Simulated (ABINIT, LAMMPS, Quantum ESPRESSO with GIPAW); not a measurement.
# Si8Al8O28: 17O MQMAS, from peak positions to sites

The model is an aluminosilicate glass of 44 atoms, Si8Al8O28, relaxed by DFT; shifts by GIPAW (PBE, against liquid water), field gradients by PAW. The triple-quantum MAS spectrum is simulated at 14.1 T (81.4 MHz, spin 5/2), sheared, with both axes in ppm so that δ_F1 = δ_iso − (10/17) δ_QIS and the centre of gravity δ_F2 = δ_iso + δ_QIS.

```csv
ridge,atoms,δ_F1 (ppm),δ_F2 (ppm)
1,1,89.81,38.34
2,1,85.07,44.16
3,1,80.79,40.51
4,1,80.18,44.95
5,1,76.59,48.33
6,1,71.81,37.72
7,1,70.33,43.16
8,1,64.68,10.40
9,1,64.23,41.07
10,1,63.78,46.27
11,1,63.04,42.09
12,1,59.39,32.01
13,1,59.03,10.33
14,1,57.34,40.78
15,1,55.57,12.98
16,1,55.32,27.61
17,1,54.94,26.12
18,1,54.83,12.41
19,1,53.88,30.33
20,1,53.11,36.48
21,1,49.85,11.90
22,1,47.29,14.18
23,1,46.91,31.33
24,1,45.97,17.67
25,1,43.36,7.21
26,1,42.03,32.85
27,1,41.82,32.21
28,1,38.28,30.04
```

**Question.** Find δ_iso and P_Q for each ridge.

δ_iso = (17 δ_F1 + 10 δ_F2) / 27 and δ_QIS = (17/27)(δ_F2 − δ_F1) = −6000 (P_Q/ν0)² ppm, with P_Q = |C_Q| (1 + η²/3)^½.

```csv
ridge,δ_iso (ppm),P_Q (MHz),surroundings in the model,mean bond (Å),bridge angle (°)
1,70.7,5.98,bridging Si-O-Si,1.667,144
2,69.9,5.33,O on 3 (AlSiSi),1.780,-
3,65.9,5.29,bridging Si-O-Si,1.657,129
4,67.1,4.95,O on 3 (AlSiSi),1.795,-
5,66.1,4.43,O on 3 (AlAlSi),1.912,-
6,59.2,4.87,O on 3 (AlAlSi),1.803,-
7,60.3,4.35,O on 3 (AlAlSi),1.838,-
8,44.6,6.14,bridging Si-O-Si,1.648,158
9,55.7,4.01,bridging Al-O-Si,1.682,128
10,57.3,3.49,bridging Al-O-Si,1.688,110
11,55.3,3.82,O on 3 (AlAlSi),1.815,-
12,49.3,4.36,bridging Al-O-Si,1.662,151
13,41.0,5.82,bridging Si-O-Si,1.629,163
14,51.2,3.39,O on 3 (AlAlAl),1.868,-
15,39.8,5.44,bridging Si-O-Si,1.617,156
16,45.1,4.39,bridging Al-O-Si,1.681,144
17,44.3,4.48,O on 3 (AlAlSi),1.817,-
18,39.1,5.43,bridging Si-O-Si,1.606,159
19,45.2,4.05,bridging Al-O-Si,1.669,135
20,47.0,3.40,bridging Al-O-Si,1.680,132
21,35.8,5.14,bridging Al-O-Si,1.691,171
22,35.0,4.80,bridging Al-O-Si,1.655,180
23,41.1,3.29,bridging Al-O-Si,1.648,127
24,35.5,4.44,bridging Al-O-Si,1.679,146
25,30.0,5.01,bridging Al-O-Si,1.672,171
26,38.6,2.53,O on 3 (AlAlAl),1.789,-
27,38.3,2.59,O on 3 (AlAlAl),1.809,-
28,35.2,2.40,bridging Al-O-Al,1.681,138
```

The last columns come from the model and can't be read from the spectrum alone. Over the 11 sites of class bridging Al-O-Si, δ_iso falls with the mean bridging angle, by 0.32 ppm for each degree (correlation -0.80). A cell this small, quenched at 100 K/ps, samples local units but gives no reliable shares of them. In tests on quartz and corundum these datasets gave field gradients at O and Al 7 to 9 % below those of a second PAW code. The response used a single k-point, (¼, ¼, ¼). In tests on three oxide cells of about 25 atoms that left errors of 1 to 3.5 ppm on Si and Al, under 1 ppm on B, Li and H and 5 to 12 ppm on O (r.m.s., against a shifted 2×2×2 mesh); other nuclei were not tested. Spans missed by up to 10 ppm on Si and Al and by tens of ppm on O, so none are given for anions. The reference line of 17O has a scatter of 5.2 ppm.

Measured cost of this study's runs, whether or not they are used above (PBE, Al2Si2O7, 44 atoms), all on 4 MPI ranks of Arm Neoverse V2, shared host:

| program | run | k-mesh | cutoff | wall time |
| --- | --- | --- | --- | --- |
| Quantum ESPRESSO's pw.x | SCF | 1×1×1 | 50 Ry | 3.7 min |
| Quantum ESPRESSO's gipaw.x | NMR shieldings | 1×1×1 | 50 Ry | 22 min |

Each time is that of one step. Some steps read the files of earlier runs, which need not all be listed here.

[Logs are printed without paths, hosts, clocks, repeated set-up lines and the standing remarks that a program may print on its own settings, such as how far it seeks lower states.]

[Hosts, paths, dates, database ids (printed as entryN), source tags and the programs' standing remarks are cut or masked in the printed files.]

[Where a shifted k mesh is named, it is that of the shielding runs; field gradients and relaxations by the unnamed code can have run on the unshifted mesh.]

[This study's Quantum ESPRESSO runs used a patched development version (8.0dev).]
